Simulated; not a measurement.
# Simulated STM of HfGe2N4, 3 layers, AA', part 4 of 4

Aim: Tersoff-Hamann images and vacuum spectra of HfGe2N4, 3 layers, AA'.

Plane-wave DFT, PBE-D3(BJ), built-in PAW (the session's first sound run).

So far. Step 4 (Another functional: hamiltonian.xc = "rpbe"): The gap is 1.26 eV. Step 5 (Another functional: hamiltonian.xc = "r2scan"): The gap is 1.62 eV.

## (7) Varying the input: efield.ramp_width = 0.04

Level of this step: plane-wave DFT, PBE-D3(BJ), built-in PAW; Tersoff-Hamann images.

Another changed input: it repeats the earlier run that gave the images with efield.ramp_width from 0.06 to 0.04; its output block differs too.

Input file input.yaml:

```yaml
crystal:
  lattice:
    - [3.1368191531, 0.0, 0.0]
    - [-1.5684095766, 2.7165650737, 0.0]
    - [0.0, 0.0, 44.0696588698]
  atoms:
    - { symbol: "N", position: [0.0, 0.0, 0.1928764646] }
    - { symbol: Ge, position: [0.3333333333, 0.6666666667, 0.205951449] }
    - { symbol: "N", position: [0.3333333333, 0.6666666667, 0.2483788673] }
    - { symbol: Hf, position: [0.0, 0.0, 0.2760173976] }
    - { symbol: "N", position: [0.3333333333, 0.6666666667, 0.3036380988] }
    - { symbol: Ge, position: [0.3333333333, 0.6666666667, 0.3460211765] }
    - { symbol: "N", position: [0.0, 0.0, 0.3587354935] }
    - { symbol: "N", position: [0.3333333333, 0.6666666667, 0.4172887061] }
    - { symbol: Ge, position: [0.0, 0.0, 0.4299939438] }
    - { symbol: "N", position: [0.0, 0.0, 0.4723781533] }
    - { symbol: Hf, position: [0.3333333333, 0.6666666667, 0.5] }
    - { symbol: "N", position: [0.0, 0.0, 0.5276218467] }
    - { symbol: Ge, position: [0.0, 0.0, 0.5700060562] }
    - { symbol: "N", position: [0.3333333333, 0.6666666667, 0.5827112939] }
    - { symbol: "N", position: [0.0, 0.0, 0.6412645065] }
    - { symbol: Ge, position: [0.3333333333, 0.6666666667, 0.6539788235] }
    - { symbol: "N", position: [0.3333333333, 0.6666666667, 0.6963619012] }
    - { symbol: Hf, position: [0.0, 0.0, 0.7239826024] }
    - { symbol: "N", position: [0.3333333333, 0.6666666667, 0.7516211327] }
    - { symbol: Ge, position: [0.3333333333, 0.6666666667, 0.794048551] }
    - { symbol: "N", position: [0.0, 0.0, 0.8071235354] }
kpoints:
  mp_grid: { grid: [24, 24, 1] }
hamiltonian:
  xc: pbe
  dispersion: d3bj
scf:
  occupations: { method: fermi_dirac, width: 0.05 }
  convergence: { dr2_threshold: 1.0e-09 }
  n_extra_bands: 31
efield:
  axis: 3
  dipole_correction: true
  ramp_position: 0.97
  ramp_width: 0.04
output:
  band_densities: [{ e_range: [-2.0, 0] }, { e_range: [0, 2.0] }]
  write_potential: true
  write_density: true
  volumetric_format: npy
```

Command:

```
$ dft run input.yaml --threads 4 --pin off --max-ram 12288MiB --backend cpu --events-out ev --progress --plain --runs-dir out
```

Numbers of over 12 decimals in the logs are rounded to 6 here.

The log of the run:

```text
[...]
Crystal: 21 atoms, lattice volume = 375.534 Å³
Basis set: ecut = 420 eV, 7263 PW (Γ)
Bands: 142, of which v1, the nominal top of the filled ones, is band 111 counted from 1 (110 counted from 0)
Symmetry: 6 space group operations
k-points: 61 of 576 (time reversal used)
[...]
SCF iter   1: F=—  HF=-77555.747734 eV  |F-HF|=—  |Δ(HF+E_count)|=         —  Δρ=6.16e-3  dr2=2.13e-1  ethr=1.77e-3  p=-0.000 e·Å  D=-1.47e-4 V/Å  ΔV_dip=0.01 eV  dr2_dipole=1.32e-6  V_vac-E_F(+/−)=5.85/5.85 eV  ⟨swp⟩=6.8  Hψ=31933  notcnv=0  defer=1071
[...]
SCF iter  13: F=-77555.726211 eV  HF=-77555.726211 eV  |F-HF|=5.82e-10  |Δ(HF+E_count)|=  4.37e-11  Δρ=2.93e-7  dr2=4.17e-10  ethr=1.00e-12  p=0.000 e·Å  D=1.12e-6 V/Å  ΔV_dip=-0.00 eV  dr2_dipole=3.26e-12  V_vac-E_F(+/−)=5.78/5.78 eV  ⟨swp⟩=11.7  Hψ=37590  notcnv=0
SCF 1 converged in 13 iterations: F = -77555.726211 eV  dr2 = 4.17e-10
[...]
SCF converged after 13 iterations
Free energy (F): -77555.726211 eV
[...]
Internal energy: -77555.726211 eV  (E = F + TS)
E sigma→0 (E₀):  -77555.726211 eV
Entropy (-TS):   -0.000000 eV (-0.000 meV/atom)
Fermi energy:    6.830739 eV
Dipole field:    D = -0.000001 V/Å  (p = -0.000001 e·Å, saw-weighted, corrected)
Work function:   Φ+ = 5.7807 eV   Φ− = 5.7807 eV
[...]
--- Band table (eV; the first three rows and the last of 61) ---
  k-point 0: bands = [... 107 lower, 5.2439, 5.2439, 5.6871, 6.1303, 7.3600, 7.5310, 7.7091, 8.4599, ... 27 higher]
  k-point 1: bands = [... 107 lower, 5.2171, 5.3598, 5.7429, 6.1445, 7.5088, 7.6649, 7.8335, 8.5755, ... 27 higher]
  k-point 2: bands = [... 107 lower, 5.1555, 5.4991, 5.8199, 6.1470, 7.8649, 7.9904, 8.1316, 8.8730, ... 27 higher]
  k-point 60: bands = [... 107 lower, 5.0833, 5.7346, 5.7856, 5.7924, 8.3680, 8.3797, 8.3820, 10.8008, ... 27 higher]
--- Band densities, each state counted as filled ---
  window                                       electrons  max residual (eV)  cut levels
  e_range: [-2, 0]                             13.250000             2.4e-6           0
  e_range: [0, 2]                               6.135417             2.6e-4           0
```

The job ended after 3.5 min (4 threads of Arm Neoverse V1, shared host; peak memory 3.6 GiB).

This step gave:

- dipole along the normal: -1.36e-6 e·Å
- decay constant at -2 V: 1.499 Å⁻¹
- decay constant at +2 V: 1.095 Å⁻¹

Tip height over the top atom over a1 and a2. Constant current at the density 6.773e-05 e/Å^3, sample bias -2 V.

Values in Å, 12 rows by 16 columns, each cell a mean:
```
3.15 3.14 3.11 3.08 3.02 2.98 2.93 2.90 2.91 2.94 2.99 3.04 3.09 3.12 3.15 3.16
3.12 3.10 3.07 3.03 2.97 2.93 2.89 2.88 2.91 2.95 3.01 3.05 3.09 3.12 3.13 3.14
3.07 3.05 3.00 2.96 2.91 2.88 2.86 2.87 2.91 2.96 3.01 3.04 3.08 3.09 3.10 3.09
3.01 2.98 2.94 2.90 2.86 2.85 2.85 2.87 2.91 2.95 2.99 3.02 3.04 3.05 3.05 3.03
2.94 2.92 2.89 2.87 2.85 2.85 2.86 2.88 2.91 2.93 2.96 2.97 2.99 2.99 2.98 2.97
2.91 2.90 2.89 2.89 2.89 2.89 2.89 2.90 2.90 2.91 2.92 2.92 2.92 2.92 2.92 2.91
2.92 2.94 2.95 2.95 2.95 2.94 2.93 2.92 2.90 2.89 2.88 2.88 2.88 2.88 2.90 2.91
2.98 3.00 3.01 3.02 3.01 2.99 2.96 2.94 2.90 2.88 2.86 2.86 2.87 2.89 2.93 2.95
3.05 3.07 3.07 3.07 3.05 3.03 2.99 2.95 2.90 2.87 2.86 2.87 2.91 2.94 2.99 3.02
3.11 3.12 3.12 3.10 3.07 3.04 2.99 2.95 2.90 2.88 2.89 2.91 2.97 3.01 3.06 3.08
3.15 3.15 3.14 3.12 3.08 3.04 2.98 2.94 2.90 2.90 2.93 2.97 3.02 3.06 3.11 3.13
3.16 3.16 3.14 3.11 3.06 3.02 2.96 2.92 2.90 2.92 2.96 3.01 3.07 3.10 3.14 3.15
```
Columns: a1 from 0 to 0.958; rows upwards: a2 from 0 to 0.958.

Tip height over the top atom over a1 and a2. Constant current at the density 2.427e-05 e/Å^3, sample bias +2 V.

Ten even steps from '0' (2.94 Å) to '9' (3.04 Å):
```
666666666666666666666666
666666677777777766666666
666667777888877776666666
666677888888888776666656
666778889999888776665555
566788999999988766555555
567788999999887765544445
567789999999877655444445
567889999998876544333344
567889999988765433222334
567889999887654332222334
567888988876543221112234
567788887765432110011234
567788877654321100011234
567777776543211000011234
566777665433210000012334
566666655432100000012345
566666554322100000122345
666666544322111111223445
666665544322211122234455
666665544333222233344556
666655544433333334445556
666665555444444445555666
666666555555555555566666
```
Columns: a1 from 0 to 0.958; rows upwards: a2 from 0 to 0.958.

| quantity | this run | earlier run | difference |
| --- | --- | --- | --- |
| decay constant at -2 V (Å⁻¹) | 1.499 | 1.499 | 8.7e-6 |
| corrugation at -2 V, setpoint from 3 Å (Å) | 0.3229 | 0.3229 | 7.9e-7 |
| decay constant at +2 V (Å⁻¹) | 1.095 | 1.095 | 4.3e-4 |
| corrugation at +2 V, setpoint from 3 Å (Å) | 0.1023 | 0.1023 | 3.1e-6 |

Nothing in the table moves by 0.01 in its unit.

## (8) Results

| Quantity | Value |
| --- | --- |
| filled states, sample bias -0.8 V, setpoint the mean density at 3 Å | corrugation 0.092 Å, highest over N |
| filled states, sample bias -0.8 V, setpoint the mean density at 4.5 Å | corrugation 0.015 Å, highest over N |
| filled states, sample bias -2 V, setpoint the mean density at 3 Å | corrugation 0.32 Å, highest over N |
| filled states, sample bias -2 V, setpoint the mean density at 4.5 Å | corrugation 0.11 Å, highest over N |
| filled states, sample bias -3 V, setpoint the mean density at 3 Å | corrugation 0.27 Å, highest over N |
| filled states, sample bias -3 V, setpoint the mean density at 4.5 Å | corrugation 0.090 Å, highest over N |
| empty states, sample bias +0.8 V, setpoint the mean density at 3 Å | corrugation 0.064 Å, highest over Ge |
| empty states, sample bias +0.8 V, setpoint the mean density at 4.5 Å | corrugation 0.0048 Å, too flat to name a site |
| empty states, sample bias +2 V, setpoint the mean density at 3 Å | corrugation 0.10 Å, highest over Ge |
| empty states, sample bias +2 V, setpoint the mean density at 4.5 Å | corrugation 0.020 Å, highest over Ge |
| empty states, sample bias +3 V, setpoint the mean density at 3 Å | corrugation 0.097 Å, highest over Ge |
| empty states, sample bias +3 V, setpoint the mean density at 4.5 Å | corrugation 0.017 Å, highest over Ge |

In words: The bright spots lie over N in the filled states and over Ge in the empty states, with corrugations from 0.0048 to 0.32 Å. Atoms moved by up to 1.3 Å in the relaxation, so the end structure is to be read from its coordinates and not from the name. Between 3 and 5 Å the density falls as exp(−2κz) with κ from 0.99 to 1.51 Å⁻¹, so the current drops by a factor of 7.2 to 20 per ångström. Biases count from the Fermi level of the run, which lies in the gap, so windows that don't reach a band edge give no image. The Tersoff-Hamann model takes an s-wave tip and leaves out forces between tip and sample. Spin-orbit coupling is left out, which matters for the bands of elements this heavy. The outer anions sit over the metal atoms, one of several polytypes of such layers and not the lowest for every compound.

[Logs are printed without paths, hosts, clocks, repeated set-up lines and the standing remarks that a program may print on its own settings, such as how far it seeks lower states.]

[Hosts, paths, dates, database ids (printed as entryN), source tags and the programs' standing remarks are cut or masked in the printed files.]
